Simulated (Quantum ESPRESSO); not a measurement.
# The (110) face of zinc-blende SiC (14-atom slab): surface electronic structure, part 2 of 3

How far below the vacuum do the levels of the (110) face of zinc-blende SiC (14-atom slab) lie, and where along the normal do they sit?

Quantum ESPRESSO 7.5; DFT, PBEsol, plane waves, ultrasoft GBRV pseudopotentials, scalar-relativistic.

So far, work function, upper face (eV): step 4 (planar potential and vacuum level) 5.45.

## (5) Projected DOS and spectra

projwfc.x splits the states by atom and shell, which the spectra need, since each shell has its own cross section.

Contents of projwfc.in:

```
&projwfc
  prefix = 'pes'
  outdir = './tmp'
  filpdos = 'pes'
  ngauss = 0
  degauss = 0.00882
  DeltaE = 0.05
  Emin = -28.41
  Emax = 13.59
/
```

Started as:

```
> OMP_NUM_THREADS=1 mpirun -n 4 projwfc.x -in projwfc.in > projwfc.out
```

It took 1.9 s on 4 MPI ranks of Arm Neoverse V1, shared host; 7.4 s of CPU time.

Numbers from this step:

| Item | Value |
| --- | --- |
| zero of energy | Fermi level |
| share of occupied states in no projected shell | 0.0106 of the occupied states in the window |
| DOS at the Fermi level | 0.9754 states/eV/cell |

The DOS has structure finer than the step of the table below, so its rows give means over 0.5 eV, whole bins alone (the curve runs from -16.2 to 5.63 eV). Peaks (eV: height): total -7.67: 8.14, -3.57: 10.3, -2.57: 9.04, -1.87: 8.34; C 2p -3.57: 6.37, -2.57: 6.20, -1.87: 6.17, -0.47: 6.12; Si 3p -4.97: 1.96, -3.57: 3.29, -2.67: 2.47, 2.13: 2.89; C 2s -12.47: 2.13, -12.07: 2.32, -11.57: 2.89, -11.07: 2.31; Si 3s -13.47: 0.893, -12.47: 0.995, -7.67: 2.22, 5.13: 1.04.

Table of DOS by E, zero at the Fermi level; means over each step; values in states/eV/cell:

| E (eV) | total | C 2p | Si 3p | C 2s | Si 3s |
| --- | --- | --- | --- | --- | --- |
| -15.5 | 0.745 | 0.0314 | 0.105 | 0.291 | 0.316 |
| -15.0 | 1.58 | 0.106 | 0.340 | 0.577 | 0.547 |
| -14.5 | 1.42 | 0.119 | 0.362 | 0.509 | 0.422 |
| -14.0 | 2.14 | 0.192 | 0.570 | 0.785 | 0.587 |
| -13.5 | 2.47 | 0.229 | 0.686 | 0.937 | 0.610 |
| -13.0 | 2.31 | 0.208 | 0.665 | 0.928 | 0.501 |
| -12.5 | 4.02 | 0.325 | 1.12 | 1.74 | 0.823 |
| -12.0 | 3.83 | 0.268 | 1.08 | 1.77 | 0.685 |
| -11.5 | 4.52 | 0.252 | 1.44 | 2.26 | 0.543 |
| -11.0 | 3.81 | 0.160 | 1.33 | 2.04 | 0.253 |
| -10.5 | 1.04 | 0.0143 | 0.401 | 0.605 | 0.00947 |
| -10.0 | 0.00224 | 2.8e-5 | 8.7e-4 | 0.00133 | 0 |
| -9.5 | 0.0445 | 0.0208 | 0.0141 | 8.2e-4 | 0.00843 |
| -9.0 | 0.380 | 0.179 | 0.112 | 0.0123 | 0.0738 |
| -8.5 | 1.78 | 0.850 | 0.475 | 0.0863 | 0.356 |
| -8.0 | 4.58 | 2.29 | 0.883 | 0.216 | 1.17 |
| -7.5 | 6.61 | 3.30 | 0.991 | 0.515 | 1.77 |
| -7.0 | 2.99 | 1.44 | 0.593 | 0.332 | 0.598 |
| -6.5 | 2.94 | 1.41 | 0.662 | 0.415 | 0.423 |
| -6.0 | 3.10 | 1.60 | 0.813 | 0.313 | 0.345 |
| -5.5 | 4.07 | 2.22 | 1.29 | 0.227 | 0.295 |
| -5.0 | 5.40 | 2.97 | 1.61 | 0.370 | 0.399 |
| -4.5 | 5.53 | 3.12 | 1.75 | 0.272 | 0.334 |
| -4.0 | 5.01 | 3.01 | 1.49 | 0.207 | 0.255 |
| -3.5 | 9.06 | 5.58 | 2.80 | 0.281 | 0.315 |
| -3.0 | 6.04 | 3.95 | 1.75 | 0.114 | 0.150 |
| -2.5 | 7.53 | 5.19 | 1.98 | 0.123 | 0.140 |
| -2.0 | 7.11 | 5.18 | 1.57 | 0.130 | 0.101 |
| -1.5 | 3.22 | 2.48 | 0.593 | 0.0469 | 0.0358 |
| -1.0 | 1.52 | 1.14 | 0.234 | 0.0667 | 0.0225 |
| -0.5 | 5.84 | 4.74 | 0.541 | 0.302 | 0.0483 |
| 0.0 | 1.33 | 1.03 | 0.138 | 0.0982 | 0.00732 |
| 0.5 | 0.357 | 0.0551 | 0.245 | 0.0260 | 0.0111 |
| 1.0 | 0.883 | 0.201 | 0.507 | 0.0778 | 0.0366 |
| 1.5 | 1.77 | 0.335 | 1.08 | 0.137 | 0.116 |
| 2.0 | 3.57 | 0.714 | 2.02 | 0.289 | 0.279 |
| 2.5 | 2.73 | 0.511 | 1.48 | 0.255 | 0.217 |
| 3.0 | 2.15 | 0.337 | 0.930 | 0.313 | 0.239 |
| 3.5 | 3.86 | 0.710 | 1.50 | 0.529 | 0.337 |
| 4.0 | 3.52 | 0.728 | 1.25 | 0.394 | 0.338 |
| 4.5 | 3.92 | 0.863 | 1.21 | 0.280 | 0.484 |
| 5.0 | 5.51 | 0.955 | 1.60 | 0.449 | 0.792 |

Sums over each group's atoms; a table of it gives point samples, which can step over narrow peaks. Table of DOS of the group by E, zero at the Fermi level; 7 of 20 lines; values in states/eV:

| E (eV) | other layers: C 2p | other layers: Si 3p | layer 2: C 2p | middle: C 2p | layer 3: C 2p | layer 1: C 2p | other layers: C 2s |
| --- | --- | --- | --- | --- | --- | --- | --- |
| -16 | 7.0e-4 | 0.00204 | 1.7e-4 | 3.7e-5 | 6.5e-5 | 4.6e-4 | 0.0134 |
| -15 | 0.0520 | 0.163 | 0.0149 | 0.0230 | 0.0197 | 0.0174 | 0.297 |
| -14 | 0.0926 | 0.274 | 0.0306 | 0.0247 | 0.0382 | 0.0239 | 0.336 |
| -13 | 0.0961 | 0.295 | 0.0318 | 0.0296 | 0.0356 | 0.0288 | 0.399 |
| -12 | 0.118 | 0.471 | 0.0451 | 0.0403 | 0.0293 | 0.0440 | 0.807 |
| -11 | 0.0747 | 0.605 | 0.0178 | 0.0192 | 0.0210 | 0.0359 | 0.936 |
| -10 | 0 | 3.2e-5 | 0 | 0 | 0 | 0 | 5.6e-5 |
| -9 | 0.0679 | 0.0445 | 0.0243 | 0.0263 | 0.0252 | 0.0184 | 0.00423 |
| -8 | 0.886 | 0.340 | 0.354 | 0.369 | 0.335 | 0.197 | 0.0847 |
| -7 | 0.573 | 0.238 | 0.266 | 0.107 | 0.142 | 0.165 | 0.133 |
| -6 | 0.627 | 0.322 | 0.283 | 0.262 | 0.183 | 0.161 | 0.137 |
| -5 | 1.32 | 0.710 | 0.583 | 0.453 | 0.422 | 0.318 | 0.161 |
| -4 | 1.15 | 0.562 | 0.421 | 0.427 | 0.396 | 0.330 | 0.0804 |
| -3 | 1.67 | 0.740 | 0.579 | 0.460 | 0.505 | 0.585 | 0.0455 |
| -2 | 2.29 | 0.710 | 0.645 | 1.00 | 0.984 | 0.660 | 0.0679 |
| -1 | 0.451 | 0.0961 | 0.100 | 0.0810 | 0.119 | 0.233 | 0.0272 |
| 0 | 0.409 | 0.0581 | 0.0318 | 0.00479 | 0.0601 | 0.317 | 0.0390 |
| 1 | 0.0912 | 0.229 | 0.0275 | 0.0145 | 0.00351 | 0.0601 | 0.0233 |
| 2 | 0.360 | 1.03 | 0.0758 | 0.0512 | 0.0419 | 0.242 | 0.128 |
| 3 | 0.126 | 0.388 | 0.0540 | 0.0407 | 0.0238 | 0.0479 | 0.137 |
| 4 | 0.308 | 0.531 | 0.105 | 0.126 | 0.0951 | 0.108 | 0.190 |
| 5 | 0.428 | 0.623 | 0.117 | 0.109 | 0.171 | 0.140 | 0.194 |

This run's widths, added to any smearing of the DOS itself: Gaussian 0.35 eV, Lorentzian 0.2 eV plus 0.03 an eV of depth. The intensity by binding energy, zero at the Fermi level; values in % of the maximum within 13 eV:

| binding energy (eV) | 21.2 eV | 100 eV | 1253.6 eV | 1486.7 eV | 9251.7 eV |
| --- | --- | --- | --- | --- | --- |
| -1 | 2.35 | 2.35 | 1.12 | 1.08 | 0.701 |
| 0 | 27.1 | 24.8 | 7.64 | 7.19 | 3.56 |
| 1 | 36.6 | 32.7 | 11.0 | 10.3 | 5.35 |
| 2 | 93.4 | 81.9 | 29.2 | 27.3 | 13.0 |
| 3 | 86.4 | 84.4 | 37.5 | 35.6 | 19.5 |
| 4 | 68.7 | 73.3 | 42.1 | 40.8 | 26.8 |
| 5 | 58.4 | 68.7 | 48.5 | 47.7 | 35.2 |
| 6 | 37.2 | 48.0 | 41.5 | 41.5 | 34.2 |
| 7 | 37.2 | 51.6 | 59.3 | 60.5 | 58.4 |
| 8 | 42.1 | 55.7 | 71.2 | 73.4 | 75.7 |
| 9 | 8.52 | 13.8 | 16.3 | 16.5 | 15.3 |
| 10 | 2.94 | 13.1 | 15.1 | 15.0 | 10.7 |
| 11 | 7.65 | 68.0 | 78.7 | 77.4 | 50.8 |
| 12 | - | 75.0 | 98.8 | 98.6 | 75.1 |
| 13 | - | 51.3 | 72.4 | 72.8 | 59.5 |
| 14 | - | 37.5 | 57.2 | 57.9 | 50.2 |
| 15 | - | 23.8 | 39.6 | 40.4 | 36.9 |
| 16 | - | 7.30 | 12.6 | 12.9 | 12.0 |

Maxima picked by a test of local sharpness, so broad peaks and shoulders can be missing; peaks within 0.45 eV of a curve's cut are left out. Valence peaks, by row:

| photon energy (eV) | binding energy (eV) | height (% of the maximum within 13 eV) | main shell | its share (%) |
| --- | --- | --- | --- | --- |
| 21.2 | 7.598 | 53.87 | C 2p | 92.98 |
| 21.2 | 4.548 | 62.89 | C 2p | 94.88 |
| 21.2 | 3.498 | 97.13 | C 2p | 96.15 |
| 21.2 | 2.648 | 100 | C 2p | 97.23 |
| 21.2 | 1.998 | 93.73 | C 2p | 97.69 |
| 21.2 | 0.4982 | 81.2 | C 2p | 97.91 |
| 100 | 11.5 | 78.92 | C 2s | 70.81 |
| 100 | 7.598 | 71.51 | C 2p | 45.53 |
| 100 | 4.648 | 71.65 | C 2p | 54.42 |
| 100 | 3.498 | 100 | C 2p | 61.5 |
| 100 | 2.648 | 93.33 | C 2p | 68.58 |
| 100 | 0.4982 | 71.72 | C 2p | 78.51 |
| 1254 | 12.2 | 100 | C 2s | 54.85 |
| 1254 | 11.6 | 98.12 | C 2s | 61.41 |
| 1254 | 7.598 | 93.42 | Si 3s | 73.82 |
| 1254 | 5.748 | 42.34 | Si 3s | 45.3 |
| 1254 | 4.898 | 49.23 | Si 3s | 40.76 |
| 1254 | 3.548 | 51.24 | Si 3p | 43.58 |
| 1254 | 2.748 | 37.69 | Si 3p | 50.32 |
| 1254 | 0.4982 | 20.43 | C 2s | 41.81 |
| 1487 | 12.2 | 100 | C 2s | 53.49 |
| 1487 | 7.598 | 96.41 | Si 3s | 76.26 |
| 1487 | 5.798 | 42.03 | Si 3s | 49.22 |
| 1487 | 4.898 | 48.37 | Si 3s | 44.21 |
| 1487 | 3.548 | 49.11 | Si 3p | 41.45 |
| 1487 | 0.4982 | 19.15 | C 2s | 43.43 |
| 9252 | 12.25 | 78.02 | Si 3s | 59.58 |
| 9252 | 7.598 | 100 | Si 3s | 90.94 |
| 9252 | 4.898 | 35.54 | Si 3s | 74.28 |
| 9252 | 3.548 | 29.35 | Si 3s | 67.94 |
| 9252 | 0.4982 | 9.306 | C 2s | 49.53 |

The intensity has structure finer than the step of the table below, so its rows give means over 0.5 eV, whole bins alone (the curve runs from -16.2 to 1.43 eV). Peaks (eV: height): C K -3.57: 97.2, -2.57: 99.2, -1.97: 95.9, -0.47: 91.4; C K, E along x -7.57: 59.4, -3.47: 97.5, -2.57: 116, -1.97: 92.4; C K, E along y -7.67: 54.1, -3.57: 96.8, -1.87: 94.6, -0.47: 122; C K, E along z -7.67: 44.3, -3.57: 99.7, -1.97: 103, -0.47: 132; Si K-beta -11.47: 51.6, -3.57: 99.7.

Shapes are the site's partial DOS without matrix elements, which overweights lines from ligand s bands. Table of intensity by emission energy less the core level's binding energy, zero at the Fermi level; means over each step; 7 of 9 lines; values in % of the unpolarised maximum:

| emission energy less the core level's binding energy (eV) | C K | C K, E along x | C K, E along y | C K, E along z | Si K-beta | Si K-beta, E along x | Si K-beta, E along y |
| --- | --- | --- | --- | --- | --- | --- | --- |
| -15.5 | 1.01 | 0.929 | 0.930 | 1.16 | 8.70 | 9.16 | 8.70 |
| -15.0 | 1.79 | 1.71 | 1.69 | 1.97 | 13.8 | 14.9 | 14.0 |
| -14.5 | 2.48 | 2.38 | 2.45 | 2.62 | 18.9 | 20.5 | 19.5 |
| -14.0 | 3.39 | 3.26 | 3.27 | 3.63 | 24.6 | 27.0 | 25.1 |
| -13.5 | 3.95 | 4.04 | 3.71 | 4.11 | 29.5 | 33.1 | 29.9 |
| -13.0 | 4.38 | 4.33 | 4.60 | 4.20 | 35.2 | 38.8 | 37.1 |
| -12.5 | 5.37 | 5.35 | 5.16 | 5.61 | 43.5 | 48.5 | 43.7 |
| -12.0 | 5.08 | 4.97 | 4.79 | 5.48 | 48.1 | 54.1 | 48.3 |
| -11.5 | 4.55 | 4.29 | 4.75 | 4.61 | 51.0 | 57.5 | 52.9 |
| -11.0 | 3.33 | 3.31 | 2.82 | 3.85 | 45.1 | 54.0 | 43.5 |
| -10.5 | 1.77 | 1.82 | 1.60 | 1.90 | 27.3 | 33.8 | 24.8 |
| -10.0 | 1.60 | 1.87 | 1.59 | 1.34 | 14.0 | 17.2 | 12.7 |
| -9.5 | 2.64 | 3.57 | 2.70 | 1.66 | 11.1 | 13.8 | 10.4 |
| -9.0 | 6.62 | 9.93 | 6.81 | 3.11 | 14.8 | 19.3 | 13.9 |
| -8.5 | 18.2 | 23.4 | 19.6 | 11.7 | 24.9 | 29.5 | 23.2 |
| -8.0 | 38.6 | 42.1 | 41.2 | 32.5 | 35.6 | 35.9 | 33.7 |
| -7.5 | 48.6 | 56.5 | 48.8 | 40.6 | 38.2 | 38.7 | 37.1 |
| -7.0 | 32.1 | 36.9 | 31.2 | 28.0 | 35.2 | 35.3 | 35.0 |
| -6.5 | 27.9 | 28.0 | 27.3 | 28.3 | 36.4 | 34.8 | 36.7 |
| -6.0 | 32.0 | 38.6 | 30.5 | 26.9 | 44.3 | 46.6 | 45.2 |
| -5.5 | 41.5 | 47.2 | 41.5 | 35.8 | 57.5 | 57.3 | 59.2 |
| -5.0 | 52.5 | 51.5 | 53.6 | 52.4 | 68.7 | 66.6 | 70.3 |
| -4.5 | 56.5 | 66.3 | 54.0 | 49.2 | 75.0 | 78.2 | 76.1 |
| -4.0 | 61.8 | 72.8 | 58.2 | 54.4 | 81.5 | 82.5 | 84.4 |
| -3.5 | 90.4 | 91.2 | 89.4 | 90.6 | 96.8 | 92.9 | 96.3 |
| -3.0 | 79.1 | 79.8 | 77.7 | 79.9 | 87.7 | 86.4 | 84.1 |
| -2.5 | 92.2 | 101 | 86.6 | 89.1 | 81.4 | 81.8 | 79.1 |
| -2.0 | 89.2 | 85.7 | 86.6 | 95.2 | 64.3 | 61.4 | 60.9 |
| -1.5 | 50.4 | 63.0 | 51.0 | 37.3 | 38.0 | 38.3 | 36.6 |
| -1.0 | 30.2 | 27.8 | 34.0 | 28.9 | 22.8 | 21.8 | 19.4 |
| -0.5 | 76.7 | 18.9 | 101 | 110 | 21.6 | 17.0 | 16.4 |
| 0.0 | 23.2 | 4.98 | 23.4 | 39.5 | 11.1 | 9.12 | 8.14 |
| 0.5 | 2.26 | 1.28 | 2.42 | 2.96 | 4.75 | 4.24 | 3.96 |
| 1.0 | 1.16 | 0.854 | 1.24 | 1.36 | 2.98 | 2.79 | 2.67 |

Window up to 5.6 eV. Shell moments, by row:

| element | shell | occupied states an atom | centre of occupied part (eV) | rms width of occupied part (eV) | centre up to the window's top (eV) | rms width up to the window's top (eV) |
| --- | --- | --- | --- | --- | --- | --- |
| C | 2s | 1.186 | -10.57 | 3.563 | -8.276 | 6.189 |
| C | 2p | 3.82 | -4.121 | 2.807 | -3.319 | 3.58 |
| Si | 3s | 0.8715 | -9.384 | 3.752 | -6.351 | 6.556 |
| Si | 3p | 2.026 | -6.59 | 4.093 | -3.421 | 5.786 |

The broadened DOS, unweighted empty DOS by E, zero at the Fermi level; read off at these points:

E (eV), broadened DOS, unweighted empty DOS (states/eV/cell) and a bar:
```
    -0.97       0.00 
    -0.77       0.00 
    -0.67       0.00 
    -0.47       0.01 
    -0.37       0.03 
    -0.17       0.10 #
     0.03       0.19 #
     0.13       0.22 #
     0.33       0.29 ##
     0.53       0.39 ##
     0.63       0.46 ##
     0.83       0.65 ####
     0.93       0.80 ####
     1.13       1.22 #######
     1.33       1.63 #########
     1.43       1.74 #########
     1.63       1.89 ##########
     1.83       2.52 ##############
     1.93       3.04 #################
     2.13       3.81 #####################
     2.23       3.81 #####################
     2.43       3.12 #################
     2.63       2.38 #############
     2.73       2.20 ############
     2.93       2.17 ############
     3.13       2.56 ##############
     3.23       2.89 ################
     3.43       3.56 ###################
     3.53       3.74 ####################
     3.73       3.71 ####################
     3.93       3.56 ###################
     4.03       3.55 ###################
     4.23       3.60 ####################
     4.43       3.82 #####################
     4.53       4.04 ######################
     4.73       4.60 #########################
     4.83       4.90 ###########################
     5.03       5.49 ##############################
```

The spectra weight each projected shell by its atomic cross section (Dirac–Hartree–Slater) and angular factor, for unpolarised light with the analyser at 60° from the beam. Broadening, on top of any smearing of the DOS itself: a Gaussian of 0.35 eV and a Lorentzian of 0.2 eV plus 0.03 times the binding energy (full widths), Fermi edge at 300 K. Each atom is damped by exp[−depth/(λ cos θ)], θ = 0° from the normal, λ from the universal curve. Curves are cut 10 eV under the photon energy, above any shell that the free atom's threshold puts out of reach, or at the lower edge of the window: 11.2 eV at 21.2 eV, 16.2 eV at 100 eV, 16.2 eV at 1253.6 eV, 16.2 eV at 1486.7 eV and 16.2 eV at 9251.7 eV. Dipole terms alone, which is rough above 3 keV; no background, satellites or final-state effects.

How the area divides among the shells (%):

| shell | 21.2 eV | 100 eV | 1253.6 eV | 1486.7 eV | 9251.7 eV |
| --- | --- | --- | --- | --- | --- |
| C 2s | 2.7 | 29.9 | 36.4 | 35.7 | 25.2 |
| C 2p | 94.6 | 41.6 | 4.0 | 3.3 | 0.4 |
| Si 3s | 0.6 | 9.1 | 41.7 | 44.6 | 69.9 |
| Si 3p | 2.1 | 19.4 | 17.9 | 16.4 | 4.5 |

Cross sections used, in Mb an electron:

| shell | 21.2 eV | 100 eV | 1253.6 eV | 1486.7 eV | 9251.7 eV |
| --- | --- | --- | --- | --- | --- |
| C 2s | 0.58 | 0.18 | 5.0e-4 | 3.1e-4 | 1.3e-6 |
| C 2p | 2.7 | 0.079 | 1.9e-5 | 9.8e-6 | 6.5e-9 |
| Si 3s | 0.13 | 0.076 | 7.8e-4 | 5.3e-4 | 4.8e-6 |
| Si 3p | 0.15 | 0.070 | 1.5e-4 | 8.8e-5 | 1.4e-7 |

The DOS rests on a finite mesh, so a small value at the Fermi level is uncertain. At the Fermi level the DOS is 0.98 states/eV a cell, and on the broadened curves C 2p holds 72 % of the total there.

[end of part 2 of 3]

[Logs are printed without paths, hosts, clocks, repeated set-up lines and the standing remarks that a program may print on its own settings, such as how far it seeks lower states.]

[Hosts, paths, dates, database ids (printed as entryN), source tags and the programs' standing remarks are cut or masked in the printed files.]

[Maps of the electrostatic potential energy from the unnamed code leave out the sawtooth potential of an applied field or a dipole correction, so their vacuum need not be flat; work functions include it.]
